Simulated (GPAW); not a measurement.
# Work function of 1T-ZnBr2 monolayer at several levels, part 2 of 2

Aim: the work function of both faces of 1T-ZnBr2 monolayer, and its spread over functionals and bases. Where a layer proves gapped, the work function hangs on where the smearing puts the Fermi level, and the band edges take its place.

GPAW 26.7.0; GPAW, PAW setups; layer in a repeated cell with vacuum, relaxation of atoms and in-plane cell (the session's first sound run).

So far, upper work function (eV): step 3 (the slab's potential, PBE, GPAW) 4.98; step 5 (LDA) 5.28; step 6 (GPAW, PAW setups) 5.24; step 7 (RPBE) 4.84; step 8 (revPBE) 4.86.

## 9. Real-space grid: mode = "fd"

Level of this step: GPAW, PAW setups; slab in vacuum (GPAW).

A real-space grid is a second complete basis, so it checks the plane-wave result.

run.py reads:

```python
import json
import numpy as np
from ase import Atoms
from gpaw import GPAW

slab = Atoms(
    ['Br', 'Zn', 'Br'],
    positions=[
        [1.89863, 1.09617, 7.00000],
        [-0.00000, 0.00000, 8.48265],
        [0.00000, 2.19234, 9.96528]],
    cell=[[3.79724, 0.0, 0.0], [-1.89863, 3.28851, 0.0], [0.0, 0.0, 16.9653]],
    pbc=[True, True, False])

slab.calc = GPAW(mode='fd', h=0.18, xc='PBE', kpts={'size': (12, 12, 1), 'gamma': True},
                 occupations={'name': 'fermi-dirac', 'width': 0.05}, nbands='160%',
                 convergence={'density': 1e-05}, maxiter=200,
                 poissonsolver={'dipolelayer': 'xy'},
                 symmetry={'tolerance': 1e-3}, txt='slab.txt')
result = {}
energy = slab.get_potential_energy()
fermi = slab.calc.get_fermi_level()
v = slab.calc.get_electrostatic_potential().mean((0, 1)) - fermi
n = slab.calc.get_pseudo_density().mean((0, 1))
L = slab.cell[2, 2]
z = np.arange(len(v)) * L / len(v)
low, high = slab.positions[:, 2].min(), slab.positions[:, 2].max()
below, above = np.interp([low - 4.8, high + 4.8], z, v)
slopes = [np.interp(x, z, np.gradient(v, z)) for x in (low - 4.8, high + 4.8)]
eps = np.array([[slab.calc.get_eigenvalues(k, s) for k in range(len(slab.calc.get_ibz_k_points()))]
                for s in range(slab.calc.get_number_of_spins())]) - fermi
top, bottom = eps[eps < 0].max(), eps[eps > 0].min()
dipole = slab.get_dipole_moment()[2]
print(f'energy {energy:.4f} eV, Fermi level {fermi:.4f} eV, dipole {dipole:.5f} e A')
print(f'potential 4.8 A off the faces, from the Fermi level: lower {below:.4f} eV, upper {above:.4f} eV')
print(f'slope of the potential there: lower {slopes[0]:.5f}, upper {slopes[1]:.5f} eV/A')
print(f'nearest levels on the mesh: {top:.4f} and {bottom:.4f} eV')
print('magnetic moment', round(slab.get_magnetic_moment(), 3))
result.update(energy=energy, fermi=fermi, dipole=dipole, below=below, above=above, slopes=slopes, edges=[top, bottom],
              z=z.tolist(), v=v.tolist(), n=n.tolist(), positions=slab.positions.tolist(),
              forces=slab.get_forces(apply_constraint=False).tolist(), moments=slab.get_magnetic_moments().tolist())
json.dump(result, open('result.json', 'w'))
```

Launch:

```
> OMP_NUM_THREADS=1 OPENBLAS_NUM_THREADS=1 python run.py
```

The log of the run:

```text
energy -6.9069 eV, Fermi level -4.8734 eV, dipole -0.00028 e A
potential 4.8 A off the faces, from the Fermi level: lower 4.8722 eV, upper 4.8745 eV
slope of the potential there: lower -0.00004, upper 0.00004 eV/A
nearest levels on the mesh: -2.2149 and 1.2863 eV
magnetic moment 0.0
```

Elapsed: 1.7 min, on 1 thread of Intel Xeon Platinum 8375C at 2.90GHz (Ice Lake), shared host; peak memory 0.55 GiB.

Numbers from this step:

- dipole along the normal: -2.79e-4 e·Å
- levels nearest the Fermi level on the mesh: -2.215, 1.286 eV from the Fermi level
- upper work function: 4.875 eV
- lower work function: 4.872 eV
- upper ionisation energy: 7.089 eV

Electrostatic potential energy of an electron (without an applied field's), less the Fermi level, planar mean against z:

```csv
z (Å),"electrostatic potential energy of an electron (without an applied field's), less the Fermi level, planar mean (eV)"
0.0,4.87
0.5,4.87
1.0,4.87
1.5,4.87
2.0,4.87
2.5,4.87
3.0,4.87
3.5,4.87
4.0,4.87
4.5,4.86
5.0,4.79
5.5,4.48
6.0,2.98
6.5,-3.54
7.0,-12.7
7.5,-5.59
8.0,-3.93
8.5,-7.39
9.0,-3.67
9.5,-6.18
10.0,-12.5
10.5,-2.80
11.0,3.16
11.5,4.53
12.0,4.80
12.5,4.86
13.0,4.87
13.5,4.87
14.0,4.87
14.5,4.87
15.0,4.87
15.5,4.87
16.0,4.87
16.5,4.87
```

The highest filled level lies 2.21 eV under the Fermi level, so the ionisation energy from the upper face is 4.875 + 2.21 = 7.089 eV, against 7.089 eV in the base run.

## 10. Atomic orbitals: mode = "lcao"

Atom-centred orbitals end a few angstrom from the surface, which tests how much the density's tail matters.

Changes to run.py since step 9:

```diff
@@ -14,4 +14,4 @@
 
-slab.calc = GPAW(mode='fd', h=0.18, xc='PBE', kpts={'size': (12, 12, 1), 'gamma': True},
-                 occupations={'name': 'fermi-dirac', 'width': 0.05}, nbands='160%',
+slab.calc = GPAW(mode='lcao', basis='dzp', h=0.18, xc='PBE', kpts={'size': (12, 12, 1), 'gamma': True},
+                 occupations={'name': 'fermi-dirac', 'width': 0.05}, nbands='120%',
                  convergence={'density': 1e-05}, maxiter=200,
```

The log of the run:

```text
energy -6.0783 eV, Fermi level -4.4390 eV, dipole -0.00028 e A
potential 4.8 A off the faces, from the Fermi level: lower 4.4379 eV, upper 4.4402 eV
slope of the potential there: lower 0.00000, upper 0.00000 eV/A
nearest levels on the mesh: -2.6131 and 1.0598 eV
magnetic moment 0.0
```

Elapsed: 46 s, on 1 thread; peak memory 0.28 GiB.

Numbers from this step:

| Property | Result |
| --- | --- |
| levels nearest the Fermi level on the mesh | -2.613, 1.060 eV from the Fermi level |
| upper work function | 4.440 eV |
| lower work function | 4.438 eV |
| upper ionisation energy | 7.053 eV |

Table of electrostatic potential energy of an electron (without an applied field's), less the Fermi level, planar mean by z:

```csv
z (Å),"electrostatic potential energy of an electron (without an applied field's), less the Fermi level, planar mean (eV)"
0.0,4.44
0.5,4.44
1.0,4.44
1.5,4.44
2.0,4.44
2.5,4.44
3.0,4.44
3.5,4.44
4.0,4.44
4.5,4.43
5.0,4.40
5.5,4.13
6.0,2.64
6.5,-3.93
7.0,-13.1
7.5,-6.11
8.0,-4.46
8.5,-7.89
9.0,-4.20
9.5,-6.70
10.0,-13.0
10.5,-3.18
11.0,2.83
11.5,4.18
12.0,4.41
12.5,4.44
13.0,4.44
13.5,4.44
14.0,4.44
14.5,4.44
15.0,4.44
15.5,4.44
16.0,4.44
16.5,4.44
```

The highest filled level lies 2.61 eV under the Fermi level, so the ionisation energy from the upper face is 4.440 + 2.61 = 7.053 eV, against 7.089 eV in the base run.

## 11. Cost and result by level

Times are for 1 thread of Intel Xeon Platinum 8375C at 2.90GHz (Ice Lake), shared host. Results by setting:

```csv
no.,run,upper ionisation energy (eV),time,memory (GiB)
1,pw,7.089,19 s,0.2
2,optPBE vdW,7.319,26 s,0.34
3,LDA,7.296,18 s,0.19
4,vdW DF2,7.429,27 s,0.34
5,RPBE,7.024,19 s,0.2
6,revPBE,7.014,19 s,0.2
7,fd,7.089,1.7 min,0.55
8,lcao,7.053,46 s,0.28
```

## 12. Side by side

Results and costs are gathered.

This step: comparison of work functions, dipole and cost (GPAW 26.7.0).

Ladder, by row:

```csv
step,code,"work function, upper (eV)","work function, lower (eV)",dipole (e Å),wall time (s),peak memory (GiB),threads
pw,GPAW,4.984,4.982,-3.05e-4,18.83,0.2,1
optPBE-vdW,GPAW,5.11,5.108,-3.05e-4,25.76,0.34,1
LDA,GPAW,5.283,5.28,-3.05e-4,17.66,0.19,1
vdW-DF2,GPAW,5.241,5.238,-3.05e-4,26.75,0.34,1
RPBE,GPAW,4.839,4.836,-3.05e-4,18.62,0.2,1
revPBE,GPAW,4.859,4.857,-3.05e-4,18.92,0.2,1
fd,GPAW,4.875,4.872,-2.79e-4,103.6,0.55,1
lcao,GPAW,4.44,4.438,-2.79e-4,45.87,0.28,1
```

## 13. Results

```
work function, both faces (Fermi level placed in the gap by the smearing)        : 4.98 eV
ionisation energy from the upper face (highest filled level on the mesh)         : 7.09 eV
electron affinity from the upper face (lowest empty Kohn-Sham level on the mesh) : 3.59 eV
dipole along the normal                                                          : -3.1e-4 e Å, near the numerical noise
```

With plane waves and PBE the ionisation energy from the upper face is 7.09 eV and the Kohn-Sham electron affinity 3.59 eV. The levels nearest the Fermi level on the mesh lie 3.50 eV apart, so the slab is gapped there: the smearing puts the Fermi level inside the gap, and from either face the ionisation energy is the work function plus 2.1 eV. Both are Kohn-Sham levels on the mesh, and semilocal gaps are too small, so the affinity tends to come out too large and the ionisation energy too small. Work functions of a gapped slab move with the place of the Fermi level in the gap; over the runs without a planted fault the highest filled level on the mesh lies 7.01 (revPBE) to 7.43 eV (vdW-DF2) under the upper vacuum level. The starting lattice was a guess from atomic radii; the relaxation moved it by 15 %. The small printed dipole stands for a step of 4.4 meV from the lower to the upper face, and the probes find 2.3 meV; values this small are near the numerical noise of both. The layer's cell and atoms come from the relaxation; spin-orbit coupling and temperature are left out.

[Logs are printed without paths, hosts, clocks, repeated set-up lines and the standing remarks that a program may print on its own settings, such as how far it seeks lower states.]

[Hosts, paths, dates, database ids (printed as entryN), source tags and the programs' standing remarks are cut or masked in the printed files.]
